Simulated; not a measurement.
**Phonons of AlMoAu in the AlB2 type**

Question: is the lattice of AlMoAu in the AlB2 type stable, and if so, what are its coupling constant and resistivity?

Method: DFT PBE, scalar-relativistic, plane waves, PAW; PAW set soft_1.

Report form: the programs' logs are mostly left out.

The structure was built from a prototype and need not be the compound's stable phase.

**1. The structure**

The structure is hexagonal, space group P-6m2 (No. 187). The conventional cell has a = 3.783 Å, b = 3.783 Å, c = 3.972 Å, α = 90.00°, β = 90.00°, γ = 120.00°. Nearest to Mo lie 6 Al at 2.95 Å and 6 Au at 2.95 Å. Nearest to Al lie 3 Au at 2.18 Å and 6 Mo at 2.95 Å. Au has 3 Al at 2.18 Å and 6 Mo at 2.95 Å nearest. Farther neighbours are not listed.

**2. A first look on a coarse mesh**

A single point on a coarse mesh shows the starting pressure, whether the crystal is a metal and what a step costs.

Input file input.yaml:

```yaml
crystal:
  lattice:
    - [3.78261, 0.0, 0.0]
    - [-1.89131, 3.27584, 0.0]
    - [0.0, 0.0, 3.97174]
  atoms:
    - { symbol: Mo, position: [0.0, 0.0, 0.0] }
    - { symbol: Al, position: [0.33333333, 0.66666667, 0.5] }
    - { symbol: Au, position: [0.66666667, 0.33333333, 0.5] }
kpoints:
  mp_grid: { grid: [6, 6, 4] }
hamiltonian:
  xc: pbe
  pseudopotentials: { kind: paw, paw: { folder: soft_1 } }
scf:
  occupations: { method: gaussian, width: 0.1 }
output:
  forces: true
  stress: true
  eigenvalues: true
```

Launch:

```
$ dft run input.yaml --threads 4 --pin off --max-ram 12288MiB --backend cpu --events-out ev --progress --plain --runs-dir out
```

Wall time 1.4 s (4 threads of Arm Neoverse V1, shared host); peak memory 0.34 GiB.

Numbers from this step:

```yaml
pressure: 19.59 GPa
volume_per_atom: 16.40 Å³/atom
metallic_on_mesh: yes
gap_on_the_k_mesh: 0 eV
```

The start is at 20 GPa on this mesh and has no gap.

**3. Rough relaxation**

The start is far from rest, so a relaxation with loose thresholds does the first part.

input.yaml, as its differences from that of step 2:

```diff
@@ -10,3 +10,3 @@
 kpoints:
-  mp_grid: { grid: [6, 6, 4] }
+  mp_grid: { grid: [6, 6, 6] }
 hamiltonian:
@@ -20 +20,6 @@
   eigenvalues: true
+relax:
+  adjacent_minimum: "off"
+  f_tol: 0.05
+  max_steps: 80
+  cell: { stress_tol: 0.5 }
```

Elapsed: 12 s, on 4 threads; peak memory 0.38 GiB.

The steps of the relaxation:

| step | energy less that of the first step (eV) | largest force component (eV/Å) | pressure (GPa) | volume (Å³) |
| --- | --- | --- | --- | --- |
| 1 | 0.0000 | 0.0000 | 19.52 | 49.21 |
| 2 | -0.8887 | 0.0000 | 3.99 | 51.83 |
| 3 | -1.2396 | 0.0000 | 2.55 | 51.13 |
| 4 | -1.4976 | 0.0000 | 1.57 | 50.39 |
| 5 | -1.7101 | 0.0000 | 1.49 | 49.46 |
| 6 | -1.9594 | 0.0000 | 1.87 | 48.50 |
| 7 | -2.0255 | 0.0000 | 3.61 | 47.59 |
| 8 | -2.0425 | 0.0000 | -1.11 | 48.89 |
| 9 | -2.0441 | 0.0000 | 0.04 | 48.57 |
| 10* | -2.0638 | 0.0000 | 0.73 | 48.57 |
| 11 | -2.0650 | 0.0000 | 0.08 | 48.74 |
| 12* | -2.0650 | 0.0000 | 0.08 | 48.74 |

Relaxation steps marked * repeat the geometry before them on a plane-wave basis chosen anew for their cell, so energy and pressure can jump there.

Forces are held to the 12 operations that the run works with; a distortion that breaks them can't arise in this run.

```
     cell as run  before  after   change
           a (Å)   3.783  4.410  +16.6 %
           b (Å)   3.783  4.410  +16.6 %
           c (Å)   3.972  2.894  -27.1 %
volume (Å³/atom)   16.40  16.25   -1.0 %
```

Final coordinates:

```cif
data_structure
_symmetry_space_group_name_H-M 'P 1'
_symmetry_Int_Tables_number 1
_cell_length_a 4.4101
_cell_length_b 4.4101
_cell_length_c 2.8936
_cell_angle_alpha 90.000
_cell_angle_beta 90.000
_cell_angle_gamma 120.000
_cell_volume 48.74
loop_
_atom_site_label
_atom_site_type_symbol
_atom_site_fract_x
_atom_site_fract_y
_atom_site_fract_z
_atom_site_occupancy
Mo1 Mo 0.00000 0.00000 0.00000 1
Al2 Al 0.33333 0.66667 0.50000 1
Au3 Au 0.66667 0.33333 0.50000 1
```

Numbers from this step:

```yaml
pressure: 0.07804 GPa
volume_per_atom: 16.25 Å³/atom
```

The largest force is now zero by symmetry and the largest stress component 0.16 GPa.

**4. Relaxation**

The structure is brought to rest under this functional.

input.yaml, the sections that differ from step 3:

```yaml
crystal:
  lattice:
    - [4.4101035339, 3.3656e-06, 0.0]
    - [-2.2050546817, 3.8192600109, 0.0]
    - [0.0, 0.0, 2.8936095333]
  atoms:
    - { symbol: Mo, position: [0.0, 0.0, 0.0] }
    - { symbol: Al, position: [0.3333333333, 0.6666666667, 0.5] }
    - { symbol: Au, position: [0.6666666667, 0.3333333333, 0.5] }
kpoints:
  mp_grid: { grid: [9, 9, 10] }
relax:
  adjacent_minimum: "off"
  f_tol: 0.005
  max_steps: 80
  cell: { stress_tol: 0.05 }
# hamiltonian, scf, output: as in step 3
```

Run time: 12 s. Hardware: 4 threads; peak memory 0.45 GiB.

Relaxation path:

| step | energy less that of the first step (eV) | largest force component (eV/Å) | pressure (GPa) | volume (Å³) |
| --- | --- | --- | --- | --- |
| 1 | 0.0000 | 0.0000 | 0.02 | 48.74 |
| 2 | -0.0001 | 0.0000 | 0.18 | 48.69 |
| 3 | -0.0001 | 0.0000 | -0.10 | 48.77 |
| 4 | -0.0001 | 0.0000 | 0.01 | 48.74 |
| 5 | -0.0001 | 0.0000 | 0.01 | 48.74 |

The log counts 1 steps on a newly chosen plane-wave basis, not all of them marked here; energy and pressure can jump at such steps.

```
conventional cell, symmetrised  before  after  change
                         a (Å)   4.410  4.414  +0.1 %
                         b (Å)   4.410  4.414  +0.1 %
                         c (Å)   2.894  2.889  -0.2 %
              volume (Å³/atom)   16.25  16.25  -0.0 %
```

Final coordinates:

```
Mo Al Au
1.0
     4.41381    0.00000    0.00000
    -2.20691    3.82247    0.00000
     0.00000    0.00000    2.88874
Mo Al Au
1 1 1
Direct
  0.00000 0.00000 0.00000
  0.33333 0.66667 0.50000
  0.66667 0.33333 0.50000
```

This step gave:

```yaml
pressure: 0.005631 GPa
```

The largest force is now zero by symmetry and the largest stress component 0.0096 GPa.

**5. Tight relaxation**

No force is left; the cell is relaxed once more with another smearing and tight thresholds.

input.yaml, the sections that differ from step 4:

```yaml
crystal:
  lattice:
    - [4.4138087362, 3.3685e-06, 0.0]
    - [-2.2069072853, 3.8224688087, 0.0]
    - [0.0, 0.0, 2.8887427568]
  atoms:
    - { symbol: Mo, position: [0.0, 0.0, 0.0] }
    - { symbol: Al, position: [0.3333333333, 0.6666666667, 0.5] }
    - { symbol: Au, position: [0.6666666667, 0.3333333333, 0.5] }
scf:
  occupations: { method: methfessel_paxton, width: 0.2 }
relax:
  adjacent_minimum: "off"
  f_tol: 0.001
  max_steps: 60
  cell: { stress_tol: 0.01 }
# kpoints, hamiltonian, output: as in step 4
```

Wall time 11 s (4 threads); peak memory 0.45 GiB.

Little changed from the start: no atom moved by 0.005 Å and no cell edge by 0.1 %.

Numbers from this step:

```
pressure        : -0.004312 GPa
volume per atom : 16.24 Å³/atom
```

The largest force is now zero by symmetry and the largest stress component 0.0055 GPa, small enough for phonons.

**6. Lattice stability: q 2×2×2, k 4×4×6**

Couplings are defined for a stable lattice alone, so phonons come first.

Input file input.yaml:

```yaml
crystal:
  lattice:
    - [4.4126011065, 3.3676e-06, 0.0]
    - [-2.2063034697, 3.8214229712, 0.0]
    - [0.0, 0.0, 2.8899232257]
  atoms:
    - { symbol: Mo, position: [0.0, 0.0, 0.0] }
    - { symbol: Al, position: [0.3333333333, 0.6666666667, 0.5] }
    - { symbol: Au, position: [0.6666666667, 0.3333333333, 0.5] }
kpoints:
  mp_grid: { grid: [4, 4, 6] }
hamiltonian:
  xc: pbe
  pseudopotentials: { kind: paw, paw: { folder: soft_1 } }
scf:
  occupations: { method: methfessel_paxton, width: 0.2 }
output:
  eigenvalues: true
phonons:
  method: dfpt
  qmesh: [2, 2, 2]
  temperatures: { t_max: 1000, t_step: 50 }
  qpath:
    path:
      - [[0.0, 0.0, 0.0], [0.5, 0.0, 0.0], [0.33333333, 0.33333333, 0.0], [0.0, 0.0, 0.0], [0.0, 0.0, 0.5], [0.5, 0.0, 0.5], [0.33333333, 0.33333333, 0.5], [0.0, 0.0, 0.5]]
      - [[0.5, 0.0, 0.5], [0.5, 0.0, 0.0]]
      - [[0.33333333, 0.33333333, 0.5], [0.33333333, 0.33333333, 0.0]]
    npoints: 10
```

The job ended after 34 s (4 threads; peak memory 0.5 GiB; 2.2 min of CPU time).

Numbers from this step:

* share of imaginary modes in the plain interpolation between solved wavevectors: 0.0559
* highest frequency, solved or plainly interpolated: 322 cm⁻¹

Solved on the 2×2×2 mesh alone; all other wavevectors are interpolated. Phonon branches along the path, in cm⁻¹:

| point | branch 1 | branch 2 | branch 3 | branch 4 | branch 5 | branch 6 | branch 7 | branch 8 | branch 9 |
| --- | --- | --- | --- | --- | --- | --- | --- | --- | --- |
| Γ | 0 | 0 | 0 | 97 | 158 | 164 | 164 | 321 | 321 |
| halfway | 30 | 43 | 85 | 94 | 145 | 148 | 148 | 319 | 320 |
| M | 37 | 58 | 92 | 100 | 131 | 133 | 146 | 316 | 318 |
| halfway | 45 | 63 | 82 | 99 | 122 | 128 | 158 | 313 | 320 |
| K | 61 | 64 | 68 | 100 | 118 | 124 | 165 | 311 | 321 |
| halfway | 35 | 49 | 90 | 93 | 138 | 144 | 149 | 317 | 320 |
| Γ | 0 | 0 | 0 | 97 | 158 | 164 | 164 | 321 | 321 |
| halfway | 32 | 50 | 50 | 99 | 147 | 147 | 195 | 318 | 318 |
| A | -76 | 89 | 89 | 112 | 116 | 116 | 239 | 315 | 315 |
| halfway | -78 | 83 | 109 | 116 | 136 | 152 | 228 | 312 | 317 |
| L | -67 | 77 | 112 | 131 | 154 | 178 | 219 | 310 | 320 |
| halfway | -69 | 89 | 111 | 126 | 160 | 177 | 217 | 309 | 321 |
| H | -70 | 106 | 110 | 115 | 167 | 177 | 216 | 308 | 322 |
| halfway | -77 | 85 | 110 | 119 | 143 | 158 | 226 | 311 | 318 |
| A | -76 | 89 | 89 | 112 | 116 | 116 | 239 | 315 | 315 |
| jump to L | -67 | 77 | 112 | 131 | 154 | 178 | 219 | 310 | 320 |
| halfway | 32 | 62 | 93 | 120 | 143 | 161 | 180 | 313 | 319 |
| M | 37 | 58 | 92 | 100 | 131 | 133 | 146 | 316 | 318 |
| jump to H | -70 | 106 | 110 | 115 | 167 | 177 | 216 | 308 | 322 |
| halfway | -20 | 90 | 94 | 102 | 150 | 163 | 178 | 309 | 321 |
| K | 61 | 64 | 68 | 100 | 118 | 124 | 165 | 311 | 321 |

Lowest modes at the softest wavevector of the mesh. The modes at q = (0.000, 0.000, 0.500) (shares of kinetic energy by element, %) (negative means imaginary):

```
mode  frequency (cm⁻¹)  Mo %  Al %  Au %
   1             -75.9   100     0     0
   2              89.0     0     6    94
   3              89.0     0     6    94
   4             111.8     0     4    96
   5             115.6   100     0     0
   6             115.6   100     0     0
```

Displacements in mode 1 (-75.9 cm⁻¹), the largest set to 1, in the home cell:
```
Mo1 0.00 0.00 1.00
Al2 0.00 0.00 0.00
Au3 0.00 0.00 0.00
```

Displacements in mode 2 (89.0 cm⁻¹), the largest set to 1, in the home cell (x, y, z of the real part, then of the imaginary part):
```
Mo1  0.00  0.00  0.00  0.00  0.00  0.00
Al2 -0.69 -0.13  0.00  0.03 -0.16  0.00
Au3 -1.00 -0.18  0.00  0.04 -0.23  0.00
```

Among the solved wavevectors the lowest mode, translations apart, is -75.9 cm⁻¹, imaginary.

**7. Lattice stability: q 3×3×2, k 6×6×8**

An imaginary mode on so few k-points may come from the sampling, so the phonons are repeated with another q and k mesh.

input.yaml, as its differences from that of step 6:

```diff
@@ -10,3 +10,3 @@
 kpoints:
-  mp_grid: { grid: [4, 4, 6] }
+  mp_grid: { grid: [6, 6, 8] }
 hamiltonian:
@@ -20,3 +20,3 @@
   method: dfpt
-  qmesh: [2, 2, 2]
+  qmesh: [3, 3, 2]
   temperatures: { t_max: 1000, t_step: 50 }
```

The job ended after 2.7 min (4 threads; peak memory 0.79 GiB; 11 min of CPU time).

This step gave:

```
share of imaginary modes in the plain interpolation between solved wavevectors : 0.0535
highest frequency, solved or plainly interpolated                              : 324.6 cm⁻¹
```

Solved on the 3×3×2 mesh alone; all other wavevectors are interpolated. Phonon branches along the path, in cm⁻¹:

| point | branch 1 | branch 2 | branch 3 | branch 4 | branch 5 | branch 6 | branch 7 | branch 8 | branch 9 |
| --- | --- | --- | --- | --- | --- | --- | --- | --- | --- |
| Γ | 0 | 0 | 0 | 94 | 158 | 159 | 159 | 318 | 318 |
| halfway | 36 | 48 | 85 | 92 | 146 | 150 | 150 | 315 | 317 |
| M | 47 | 56 | 95 | 99 | 132 | 136 | 151 | 317 | 317 |
| halfway | 52 | 61 | 90 | 96 | 116 | 132 | 164 | 314 | 322 |
| K | 57 | 65 | 84 | 93 | 104 | 128 | 170 | 314 | 325 |
| halfway | 42 | 54 | 88 | 92 | 139 | 146 | 153 | 314 | 318 |
| Γ | 0 | 0 | 0 | 94 | 158 | 159 | 159 | 318 | 318 |
| halfway | -43 | 60 | 60 | 98 | 154 | 154 | 193 | 316 | 316 |
| A | -111 | 88 | 88 | 116 | 148 | 148 | 235 | 314 | 314 |
| halfway | -83 | 83 | 116 | 116 | 154 | 159 | 233 | 311 | 316 |
| L | -56 | 75 | 112 | 128 | 156 | 168 | 231 | 307 | 318 |
| halfway | -62 | 84 | 109 | 121 | 158 | 165 | 232 | 305 | 318 |
| H | -67 | 97 | 107 | 108 | 160 | 162 | 232 | 303 | 318 |
| halfway | -78 | 83 | 115 | 119 | 156 | 160 | 232 | 309 | 317 |
| A | -111 | 88 | 88 | 116 | 148 | 148 | 235 | 314 | 314 |
| jump to L | -56 | 75 | 112 | 128 | 156 | 168 | 231 | 307 | 318 |
| halfway | 42 | 65 | 94 | 118 | 143 | 156 | 192 | 312 | 318 |
| M | 47 | 56 | 95 | 99 | 132 | 136 | 151 | 317 | 317 |
| jump to H | -67 | 97 | 107 | 108 | 160 | 162 | 232 | 303 | 318 |
| halfway | 3 | 86 | 92 | 96 | 137 | 159 | 193 | 308 | 321 |
| K | 57 | 65 | 84 | 93 | 104 | 128 | 170 | 314 | 325 |

Lowest modes at the softest wavevector of the mesh. Modes at q = (0.000, 0.000, 0.500), with each element's share of the kinetic energy (negative means imaginary):

```csv
mode,frequency (cm⁻¹),Mo %,Al %,Au %
1,-111.0,100,0,0
2,87.7,0,6,94
3,87.7,0,6,94
4,116.1,0,5,95
5,148.3,100,0,0
6,148.3,100,0,0
```

The modes has structure finer than the step of the table below, so its rows give means over 20 cm⁻¹, whole bins alone (the curve runs from -120 to 344 cm⁻¹). Peaks (cm⁻¹: height): Al 230.4: 0.0187, 315.1: 0.140; Au 84.3: 0.0423, 110.6: 0.0388, 154.4: 0.0131, 318.1: 0.0102; Mo 154.4: 0.0862.

Phonopy on the run's constants, 15x15x19 mesh, Gaussian sigma 3.3 cm⁻¹. The modes by wavenumber; means over each step; values in 1/cm⁻¹/cell:

```csv
wavenumber (cm⁻¹),Al,Au,Mo
-100,1.0e-5,1.0e-4,0.00135
-80,4.6e-5,7.1e-4,0.00334
-60,8.2e-5,0.00257,0.00743
-40,6.4e-5,0.00158,0.00388
-20,4.4e-5,7.6e-4,0.00161
0,3.0e-5,4.0e-4,6.4e-4
20,2.2e-4,0.00229,0.00228
40,9.6e-4,0.0113,0.00584
60,0.00133,0.0218,0.00572
80,0.00225,0.0338,0.00679
100,0.00316,0.0324,0.0153
120,0.00162,0.0226,0.0124
140,0.00893,0.00475,0.0254
160,0.00955,0.00836,0.0509
180,0.00550,6.2e-4,0.00314
200,0.00700,1.4e-4,0.00109
220,0.0116,1.7e-4,0.00107
240,0.00461,7.9e-5,3.3e-4
260,0,0,0
280,3.0e-7,0,0
300,0.0188,4.9e-4,2.6e-4
320,0.0741,0.00516,0.00110
```

No LO-TO term; unit eigenvectors of the mass-weighted matrix. Modes at Γ, with each element's share of the kinetic energy:

| mode | frequency (cm⁻¹) | symmetry | Mo % | Al % | Au % |
| --- | --- | --- | --- | --- | --- |
| 1 | 0.0 | unnamed | 30 | 8 | 62 |
| 2 | 0.0 | unnamed | 30 | 8 | 62 |
| 3 | 0.0 | unnamed | 30 | 8 | 62 |
| 4 | 93.8 | A2'' | 29 | 35 | 36 |
| 5 | 157.7 | unnamed | 41 | 56 | 3 |
| 6 | 158.9 | unnamed | 68 | 0 | 31 |
| 7 | 158.9 | unnamed | 68 | 0 | 31 |
| 8 | 317.8 | E' | 2 | 91 | 7 |
| 9 | 317.8 | E' | 2 | 91 | 7 |

Displacements in mode 4 (93.8 cm⁻¹), the largest set to 1:
```
Mo1  0.00  0.00 -0.48
Al2  0.00  0.00 -1.00
Au3  0.00  0.00  0.37
```

Displacements in mode 9 (317.8 cm⁻¹), the largest set to 1:
```
Mo1  0.00 -0.07  0.00
Al2  0.00  1.00  0.00
Au3  0.00 -0.10  0.00
```

Among the solved wavevectors the lowest mode, translations apart, is -111 cm⁻¹, imaginary.

**8. Phonons by linear response: Fermi–Dirac smearing of 0.3 eV**

The phonons are repeated on the same meshes with a wide Fermi–Dirac smearing, to see whether the soft mode comes from sharp features of the Fermi surface.

input.yaml, as its differences from that of step 7:

```diff
@@ -15,3 +15,3 @@
 scf:
-  occupations: { method: methfessel_paxton, width: 0.2 }
+  occupations: { method: fermi_dirac, width: 0.3 }
 output:
```

It took 3 min on 4 threads; peak memory 0.81 GiB.

This step gave:

- zero point energy: 0.09187 eV/cell
- share of imaginary modes in the plain interpolation between solved wavevectors: 0
- highest frequency, solved or plainly interpolated: 324.5 cm⁻¹
- Debye temperature (second moment): 350 K

Solved on the 3×3×2 mesh alone; all other wavevectors are interpolated. The phonon branches at the labelled points (cm⁻¹):

```
    point  branch 1  branch 2  branch 3  branch 4  branch 5  branch 6  branch 7  branch 8  branch 9
        Γ         0         0         0        94       156       156       156       318       318
  halfway        38        48        87        97       146       148       148       316       319
        M        52        63        99       108       135       136       153       316       320
  halfway        58        65        93       109       124       133       164       314       323
        K        66        68        84       112       117       128       170       313       324
  halfway        44        54        91        98       140       146       152       315       320
        Γ         0         0         0        94       156       156       156       318       318
  halfway        64        64        83       113       156       156       195       315       315
        A        91        91       109       119       157       157       238       312       312
  halfway        56        86       117       135       157       163       238       313       316
        L        55        79       112       140       157       172       239       313       318
  halfway        44        96       109       135       162       171       239       311       320
        H        36       106       114       123       167       168       239       310       321
  halfway        50        88       116       136       159       164       238       313       317
        A        91        91       109       119       157       157       238       312       312
jump to L        55        79       112       140       157       172       239       313       318
  halfway        69        73        97       126       146       160       195       315       319
        M        52        63        99       108       135       136       153       316       320
jump to H        36       106       114       123       167       168       239       310       321
  halfway        54        88       101       117       144       165       196       312       322
        K        66        68        84       112       117       128       170       313       324
```

Lowest modes at the softest wavevector of the mesh. The modes at q = (-0.333, -0.333, 0.500) (shares of kinetic energy by element, %):

```csv
mode,frequency (cm⁻¹),Mo %,Al %,Au %
1,36.5,38,2,60
2,106.1,27,0,73
3,114.4,0,0,100
4,122.6,61,8,32
5,166.9,73,0,27
6,168.3,94,6,0
```

Displacements in mode 1 (36.5 cm⁻¹), the largest set to 1, in the home cell (x, y, z of the real part, then of the imaginary part):
```
Mo1  0.00  0.00  1.00  0.00  0.00  0.00
Al2  0.00 -0.31  0.00  0.31  0.00  0.00
Au3  0.54  0.31  0.00  0.31 -0.54  0.00
```

Displacements in mode 6 (168.3 cm⁻¹), the largest set to 1, in the home cell (x, y, z of the real part, then of the imaginary part):
```
Mo1 0.00 1.00 0.00 1.00 0.00 0.00
Al2 0.00 0.00 0.70 0.00 0.00 0.00
Au3 0.00 0.00 0.00 0.00 0.00 0.00
```

Among the solved wavevectors the lowest mode, translations apart, is 36.5 cm⁻¹, so these are real on this k mesh.

**9. Outcome**

```
phonon run of the rows without a label of their own : PBE, q 3×3×2, k 6×6×8
softest mode on the q mesh                          : -111 cm⁻¹ at q = (0, 0, 0.5)
highest frequency, solved or plainly interpolated   : 325 cm⁻¹
```

The lattice is dynamically unstable at this level: a mode at q = (0, 0, 0.5) is imaginary, 111i cm⁻¹, so no harmonic coupling constant or resistivity is defined for this structure. These meshes are coarse, and single modes of a metal can move by tens of cm⁻¹ with the k mesh. Spin–orbit coupling, left out here, matters for Au. The phonon runs are not spin-polarised. The structure was built by hand as an ordered model, and its stability against other phases was not tested.

[Logs are printed without paths, hosts, clocks, repeated set-up lines and the standing remarks that a program may print on its own settings, such as how far it seeks lower states.]

[Hosts, paths, dates, database ids (printed as entryN), source tags and the programs' standing remarks are cut or masked in the printed files.]
